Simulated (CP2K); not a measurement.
# NEXAFS of 2-chlorothiophene from linear-response TDDFT, part 2 of 2

Wanted: line positions and strengths at the S L₂,₃ edge of 2-chlorothiophene.

CP2K 2026.2; core excitations of 2-chlorothiophene by linear-response TDDFT with core-valence separation.

So far. Step 2 (Relaxing the start structure): The optimisation converged. Bond lengths (Å): Cl1–C2 1.721, C2–C3 1.377, C2–S6 1.729, C3–C4 1.424, C4–C5 1.376, C5–S6 1.721, C–H 1.085 to 1.088. Step 4 (GW2X correction, S L₂,₃ edge): The lowest line over the strength cut lies at 166.39 eV, against 163.69 eV (PBEh(45%), aug-pc-1).

## Step 5: Another functional, S L₂,₃ edge

Level of this step: core excitations by linear-response TDDFT with core-valence separation, all-electron GAPW, PBE0, spin-orbit coupling (CP2K).

Changed: functional from PBEh(45%) to PBE0.

run.inp

```
&GLOBAL
  PROJECT mol
  RUN_TYPE ENERGY
  PRINT_LEVEL LOW
  PREFERRED_DIAG_LIBRARY SCALAPACK
&END GLOBAL
&FORCE_EVAL
  &DFT
    BASIS_SET_FILE_NAME EMSL_BASIS_SETS
    POTENTIAL_FILE_NAME POTENTIAL
    AUTO_BASIS RI_XAS MEDIUM
    CHARGE 0
    &MGRID
      CUTOFF 300
      REL_CUTOFF 50
      NGRIDS 5
    &END MGRID
    &QS
      METHOD GAPW
    &END QS
    &POISSON
      PERIODIC NONE
      PSOLVER WAVELET
    &END POISSON
    &SCF
      SCF_GUESS ATOMIC
      EPS_SCF 1.0E-07
      MAX_SCF 60
    &END SCF
    &RELATIVISTIC
      METHOD ZORA
      ZORA_TYPE MP
      TRANSFORMATION ATOM
    &END RELATIVISTIC
    &XC
      &XC_FUNCTIONAL
        &HYB_GGA_XC_PBEH
        &END HYB_GGA_XC_PBEH
      &END XC_FUNCTIONAL
      &HF
        FRACTION 0.25
        &MEMORY
          MAX_MEMORY 4800
        &END MEMORY
      &END HF
    &END XC
    &XAS_TDP
      &DONOR_STATES
        DEFINE_EXCITED BY_INDEX
        ATOM_LIST 6
        STATE_TYPES 2p
        N_SEARCH 14
        LOCALIZE
      &END DONOR_STATES
      TAMM_DANCOFF T
      N_EXCITED 16
      EXCITATIONS RCS_SINGLET
      EXCITATIONS RCS_TRIPLET
      SOC
      GRID S 150 200
      &KERNEL
        RI_REGION 3
        &XC_FUNCTIONAL
          &HYB_GGA_XC_PBEH
          &END HYB_GGA_XC_PBEH
        &END XC_FUNCTIONAL
        &EXACT_EXCHANGE
          FRACTION 0.25
        &END EXACT_EXCHANGE
      &END KERNEL
    &END XAS_TDP
    &LOCALIZE
    &END LOCALIZE
  &END DFT
  &SUBSYS
    &CELL
      ABC 14 14 14
      PERIODIC NONE
    &END CELL
    &TOPOLOGY
      &CENTER_COORDINATES
      &END CENTER_COORDINATES
    &END TOPOLOGY
    &COORD
      Cl    2.907873    0.710720   -0.100494
      C     1.212222    0.426116   -0.026509
      C     0.565937   -0.786328   -0.111374
      C    -0.846805   -0.636229   -0.013815
      C    -1.239743    0.673222    0.141397
      S     0.108396    1.742724    0.170460
      H     1.084958   -1.732344   -0.240076
      H    -1.547270   -1.467361   -0.058572
      H    -2.245568    1.069480    0.238983
    &END COORD
    &KIND Cl
      BASIS_SET aug-pc-1
      POTENTIAL ALL
    &END KIND
    &KIND C
      BASIS_SET aug-pc-1
      POTENTIAL ALL
    &END KIND
    &KIND S
      BASIS_SET aug-pc-1
      POTENTIAL ALL
    &END KIND
    &KIND H
      BASIS_SET aug-pc-1
      POTENTIAL ALL
    &END KIND
  &END SUBSYS
&END FORCE_EVAL
```

Launch:

```sh
OMP_NUM_THREADS=2 cp2k.psmp -i run.inp -o run.out
```

Numbers of over 12 decimals in the logs are rounded to 6 here.

The program printed:

```text
 [... SCF ...]
 Total energy:                                             -1015.766574
 [...]
  # Start of calculations for donor state of type 2p for atom   6 of kind S
    The following localized MO(s) have been associated with the donor state(s)
    based on the overlap with the components of a minimal STO basis:
                                             Spin   MO index     overlap(sum)
                                                1         12          1.25435
[...]
1        14      1.000
    Calculations done:
    First singlet XAS excitation energy (eV):                160.069967
    First triplet XAS excitation energy (eV):                159.810466
    First SOC XAS excitation energy (eV):                    159.488894
  !===========================================================================!
  !     End of TDDFPT driven X-rays absorption spectroscopy calculations      !
  !===========================================================================!
 ENERGY| Total FORCE_EVAL ( QS ) energy [hartree]          -1015.766574
```

Wall time 99 s (2 threads of Arm Neoverse V2, shared host); peak memory 2.1 GiB; 2.7 min of CPU time.

The lowest line over the strength cut lies at 159.69 eV, against 163.69 eV (PBEh(45%), aug-pc-1).

## Step 6: GW2X on another functional, S L₂,₃ edge

Changed: functional from PBEh(45%) to PBE0 and GW2X switched on. The orbitals of the earlier run with this functional and basis are copied in, so most of the SCF is skipped.

run.inp

```
&GLOBAL
  PROJECT mol
  RUN_TYPE ENERGY
  PRINT_LEVEL LOW
  PREFERRED_DIAG_LIBRARY SCALAPACK
&END GLOBAL
&FORCE_EVAL
  &DFT
    BASIS_SET_FILE_NAME EMSL_BASIS_SETS
    POTENTIAL_FILE_NAME POTENTIAL
    AUTO_BASIS RI_XAS MEDIUM
    CHARGE 0
    &MGRID
      CUTOFF 300
      REL_CUTOFF 50
      NGRIDS 5
    &END MGRID
    &QS
      METHOD GAPW
    &END QS
    &POISSON
      PERIODIC NONE
      PSOLVER WAVELET
    &END POISSON
    &SCF
      SCF_GUESS RESTART
      EPS_SCF 1.0E-07
      MAX_SCF 60
    &END SCF
    &RELATIVISTIC
      METHOD ZORA
      ZORA_TYPE MP
      TRANSFORMATION ATOM
    &END RELATIVISTIC
    &XC
      &XC_FUNCTIONAL
        &HYB_GGA_XC_PBEH
        &END HYB_GGA_XC_PBEH
      &END XC_FUNCTIONAL
      &HF
        FRACTION 0.25
        &MEMORY
          MAX_MEMORY 4800
        &END MEMORY
      &END HF
    &END XC
    &XAS_TDP
      &DONOR_STATES
        DEFINE_EXCITED BY_INDEX
        ATOM_LIST 6
        STATE_TYPES 2p
        N_SEARCH 14
        LOCALIZE
      &END DONOR_STATES
      TAMM_DANCOFF T
      N_EXCITED 16
      EXCITATIONS RCS_SINGLET
      EXCITATIONS RCS_TRIPLET
      SOC
      GRID S 150 200
      &KERNEL
        RI_REGION 3
        &XC_FUNCTIONAL
          &HYB_GGA_XC_PBEH
          &END HYB_GGA_XC_PBEH
        &END XC_FUNCTIONAL
        &EXACT_EXCHANGE
          FRACTION 0.25
        &END EXACT_EXCHANGE
      &END KERNEL
      &GW2X
      &END GW2X
    &END XAS_TDP
    &LOCALIZE
    &END LOCALIZE
  &END DFT
  &SUBSYS
    &CELL
      ABC 14 14 14
      PERIODIC NONE
    &END CELL
    &TOPOLOGY
      &CENTER_COORDINATES
      &END CENTER_COORDINATES
    &END TOPOLOGY
    &COORD
      Cl    2.907873    0.710720   -0.100494
      C     1.212222    0.426116   -0.026509
      C     0.565937   -0.786328   -0.111374
      C    -0.846805   -0.636229   -0.013815
      C    -1.239743    0.673222    0.141397
      S     0.108396    1.742724    0.170460
      H     1.084958   -1.732344   -0.240076
      H    -1.547270   -1.467361   -0.058572
      H    -2.245568    1.069480    0.238983
    &END COORD
    &KIND Cl
      BASIS_SET aug-pc-1
      POTENTIAL ALL
    &END KIND
    &KIND C
      BASIS_SET aug-pc-1
      POTENTIAL ALL
    &END KIND
    &KIND S
      BASIS_SET aug-pc-1
      POTENTIAL ALL
    &END KIND
    &KIND H
      BASIS_SET aug-pc-1
      POTENTIAL ALL
    &END KIND
  &END SUBSYS
&END FORCE_EVAL
```

The program printed:

```text
 [... SCF ...]
 Total energy:                                             -1015.766574
 [...]
  # Start of calculations for donor state of type 2p for atom   6 of kind S
    The following localized MO(s) have been associated with the donor state(s)
    based on the overlap with the components of a minimal STO basis:
                                             Spin   MO index     overlap(sum)
                                                1         12          1.25435
[...]
First SOC XAS excitation energy (eV):                    167.501747
    Ionization potentials for XPS (GW2X + SOC):              171.798154
                                                             170.753762
                                                             170.626451
  !===========================================================================!
  !     End of TDDFPT driven X-rays absorption spectroscopy calculations      !
  !===========================================================================!
 ENERGY| Total FORCE_EVAL ( QS ) energy [hartree]          -1013.793524
```

Wall time 32 s (2 threads); peak memory 2.1 GiB.

The closing ENERGY line (-1013.794 Ha) differs from the SCF total energy (-1015.767 Ha); it is printed after the GW2X step and isn't used here.

The lowest line over the strength cut lies at 167.68 eV, against 163.69 eV (PBEh(45%), aug-pc-1).

Core ionisation energies at this level: S6 170.63/170.75/171.80 eV; the 2p½ level lies 1.11 eV above the 2p3/2 pair.

## Step 7: Another basis, S L₂,₃ edge

Changed: basis from aug-pc-1 to pc-2.

run.inp

```
&GLOBAL
  PROJECT mol
  RUN_TYPE ENERGY
  PRINT_LEVEL LOW
  PREFERRED_DIAG_LIBRARY SCALAPACK
&END GLOBAL
&FORCE_EVAL
  &DFT
    BASIS_SET_FILE_NAME EMSL_BASIS_SETS
    POTENTIAL_FILE_NAME POTENTIAL
    AUTO_BASIS RI_XAS MEDIUM
    CHARGE 0
    &MGRID
      CUTOFF 300
      REL_CUTOFF 50
      NGRIDS 5
    &END MGRID
    &QS
      METHOD GAPW
    &END QS
    &POISSON
      PERIODIC NONE
      PSOLVER WAVELET
    &END POISSON
    &SCF
      SCF_GUESS ATOMIC
      EPS_SCF 1.0E-07
      MAX_SCF 60
    &END SCF
    &RELATIVISTIC
      METHOD ZORA
      ZORA_TYPE MP
      TRANSFORMATION ATOM
    &END RELATIVISTIC
    &XC
      &XC_FUNCTIONAL
        &HYB_GGA_XC_PBEH
          _BETA 0.45
        &END HYB_GGA_XC_PBEH
      &END XC_FUNCTIONAL
      &HF
        FRACTION 0.45
        &MEMORY
          MAX_MEMORY 4800
        &END MEMORY
      &END HF
    &END XC
    &XAS_TDP
      &DONOR_STATES
        DEFINE_EXCITED BY_INDEX
        ATOM_LIST 6
        STATE_TYPES 2p
        N_SEARCH 14
        LOCALIZE
      &END DONOR_STATES
      TAMM_DANCOFF T
      N_EXCITED 16
      EXCITATIONS RCS_SINGLET
      EXCITATIONS RCS_TRIPLET
      SOC
      GRID S 150 200
      &KERNEL
        RI_REGION 3
        &XC_FUNCTIONAL
          &HYB_GGA_XC_PBEH
            _BETA 0.45
          &END HYB_GGA_XC_PBEH
        &END XC_FUNCTIONAL
        &EXACT_EXCHANGE
          FRACTION 0.45
        &END EXACT_EXCHANGE
      &END KERNEL
    &END XAS_TDP
    &LOCALIZE
    &END LOCALIZE
  &END DFT
  &SUBSYS
    &CELL
      ABC 14 14 14
      PERIODIC NONE
    &END CELL
    &TOPOLOGY
      &CENTER_COORDINATES
      &END CENTER_COORDINATES
    &END TOPOLOGY
    &COORD
      Cl    2.907873    0.710720   -0.100494
      C     1.212222    0.426116   -0.026509
      C     0.565937   -0.786328   -0.111374
      C    -0.846805   -0.636229   -0.013815
      C    -1.239743    0.673222    0.141397
      S     0.108396    1.742724    0.170460
      H     1.084958   -1.732344   -0.240076
      H    -1.547270   -1.467361   -0.058572
      H    -2.245568    1.069480    0.238983
    &END COORD
    &KIND Cl
      BASIS_SET pc-2
      POTENTIAL ALL
    &END KIND
    &KIND C
      BASIS_SET pc-2
      POTENTIAL ALL
    &END KIND
    &KIND S
      BASIS_SET pc-2
      POTENTIAL ALL
    &END KIND
    &KIND H
      BASIS_SET pc-2
      POTENTIAL ALL
    &END KIND
  &END SUBSYS
&END FORCE_EVAL
```

The program printed:

```text
 [... SCF ...]
 Total energy:                                             -1015.872695
 [...]
  # Start of calculations for donor state of type 2p for atom   6 of kind S
    The following localized MO(s) have been associated with the donor state(s)
    based on the overlap with the components of a minimal STO basis:
                                             Spin   MO index     overlap(sum)
                                                1         12          1.25220
[...]
1        14      1.000
    Calculations done:
    First singlet XAS excitation energy (eV):                163.954446
    First triplet XAS excitation energy (eV):                163.607275
    First SOC XAS excitation energy (eV):                    163.275893
  !===========================================================================!
  !     End of TDDFPT driven X-rays absorption spectroscopy calculations      !
  !===========================================================================!
 ENERGY| Total FORCE_EVAL ( QS ) energy [hartree]          -1015.872695
```

Wall time 1.8 min (2 threads); peak memory 2.9 GiB.

The lowest line over the strength cut lies at 163.51 eV, against 163.69 eV (PBEh(45%), aug-pc-1).

```tsv
atom	energy (eV)	states	strength, one atom
S6 (bonded to 2 C)	163.51	1	0.0048
	163.66	1	0.0016
	163.71	3	0.0005
	163.90	2	0.0010
```

## Step 8: A changed run, S L₂,₃ edge

In this try the input is made faulty on purpose, to show what that does.

run.inp

```
&GLOBAL
  PROJECT mol
  RUN_TYPE ENERGY
  PRINT_LEVEL LOW
  PREFERRED_DIAG_LIBRARY SCALAPACK
&END GLOBAL
&FORCE_EVAL
  &DFT
    BASIS_SET_FILE_NAME EMSL_BASIS_SETS
    POTENTIAL_FILE_NAME POTENTIAL
    AUTO_BASIS RI_XAS MEDIUM
    CHARGE 0
    &MGRID
      CUTOFF 300
      REL_CUTOFF 50
      NGRIDS 5
    &END MGRID
    &QS
      METHOD GAPW
    &END QS
    &POISSON
      PERIODIC NONE
      PSOLVER WAVELET
    &END POISSON
    &SCF
      SCF_GUESS RESTART
      EPS_SCF 1.0E-07
      MAX_SCF 60
    &END SCF
    &RELATIVISTIC
      METHOD ZORA
      ZORA_TYPE MP
      TRANSFORMATION ATOM
    &END RELATIVISTIC
    &XC
      &XC_FUNCTIONAL
        &HYB_GGA_XC_PBEH
          _BETA 0.45
        &END HYB_GGA_XC_PBEH
      &END XC_FUNCTIONAL
      &HF
        FRACTION 0.45
        &MEMORY
          MAX_MEMORY 4800
        &END MEMORY
      &END HF
    &END XC
    &XAS_TDP
      &DONOR_STATES
        DEFINE_EXCITED BY_INDEX
        ATOM_LIST 6
        STATE_TYPES 2p
        N_SEARCH 14
        LOCALIZE
      &END DONOR_STATES
      TAMM_DANCOFF T
      N_EXCITED 2
      EXCITATIONS RCS_SINGLET
      EXCITATIONS RCS_TRIPLET
      SOC
      GRID S 150 200
      &KERNEL
        RI_REGION 3
        &XC_FUNCTIONAL
          &HYB_GGA_XC_PBEH
            _BETA 0.45
          &END HYB_GGA_XC_PBEH
        &END XC_FUNCTIONAL
        &EXACT_EXCHANGE
          FRACTION 0.45
        &END EXACT_EXCHANGE
      &END KERNEL
    &END XAS_TDP
    &LOCALIZE
    &END LOCALIZE
  &END DFT
  &SUBSYS
    &CELL
      ABC 14 14 14
      PERIODIC NONE
    &END CELL
    &TOPOLOGY
      &CENTER_COORDINATES
      &END CENTER_COORDINATES
    &END TOPOLOGY
    &COORD
      Cl    2.907873    0.710720   -0.100494
      C     1.212222    0.426116   -0.026509
      C     0.565937   -0.786328   -0.111374
      C    -0.846805   -0.636229   -0.013815
      C    -1.239743    0.673222    0.141397
      S     0.108396    1.742724    0.170460
      H     1.084958   -1.732344   -0.240076
      H    -1.547270   -1.467361   -0.058572
      H    -2.245568    1.069480    0.238983
    &END COORD
    &KIND Cl
      BASIS_SET aug-pc-1
      POTENTIAL ALL
    &END KIND
    &KIND C
      BASIS_SET aug-pc-1
      POTENTIAL ALL
    &END KIND
    &KIND S
      BASIS_SET aug-pc-1
      POTENTIAL ALL
    &END KIND
    &KIND H
      BASIS_SET aug-pc-1
      POTENTIAL ALL
    &END KIND
  &END SUBSYS
&END FORCE_EVAL
```

The program printed:

```text
 [... SCF ...]
 Total energy:                                             -1015.825582
 [...]
  # Start of calculations for donor state of type 2p for atom   6 of kind S
    The following localized MO(s) have been associated with the donor state(s)
    based on the overlap with the components of a minimal STO basis:
                                             Spin   MO index     overlap(sum)
                                                1         12          1.25550
[...]
1        14      1.000
    Calculations done:
    First singlet XAS excitation energy (eV):                164.122460
    First triplet XAS excitation energy (eV):                163.837336
    First SOC XAS excitation energy (eV):                    163.506348
  !===========================================================================!
  !     End of TDDFPT driven X-rays absorption spectroscopy calculations      !
  !===========================================================================!
 ENERGY| Total FORCE_EVAL ( QS ) energy [hartree]          -1015.825582
```

It took 25 s on 2 threads; peak memory 2.1 GiB.

The input has a fault: far too few excited states. The lowest line over the strength cut lies at 163.69 eV, against 163.69 eV (PBEh(45%), aug-pc-1).

```tsv
atom	energy (eV)	states	strength, one atom
S6 (bonded to 2 C)	163.69	2	0.0019
	163.77	3	0.0007
	163.82	1	0.0004
	163.96	2	0.0005
```

## Step 9: The S L₂,₃ edge level by level

```tsv
level	exact exchange (%)	S6 (eV)
PBE0	25	160.1
PBEh(45%)	45	163.8
PBE0 + GW2X	25	168.1
PBEh(45%) + GW2X	45	166.5
```

First maxima of the broadened partial spectra.

## Step 10: Outcome

* S L₂,₃ edge, leading lines, PBEh(45%) + GW2X: S6 168.00 eV

In words: Lines are vertical, at one geometry, with no vibrational structure. GW2X ionisation energies and lines can be off by 1 to 2 eV either way, and a good line position may hide errors that cancel. Rydberg lines, and the discretised continuum above threshold, depend on the basis and the box.

[Banner, clock and machine lines of the logs are left out without a mark of their own.]

[Logs are printed without paths, hosts, clocks, repeated set-up lines and the standing remarks that a program may print on its own settings, such as how far it seeks lower states.]

[Hosts, paths, dates, database ids (printed as entryN), source tags and the programs' standing remarks are cut or masked in the printed files.]
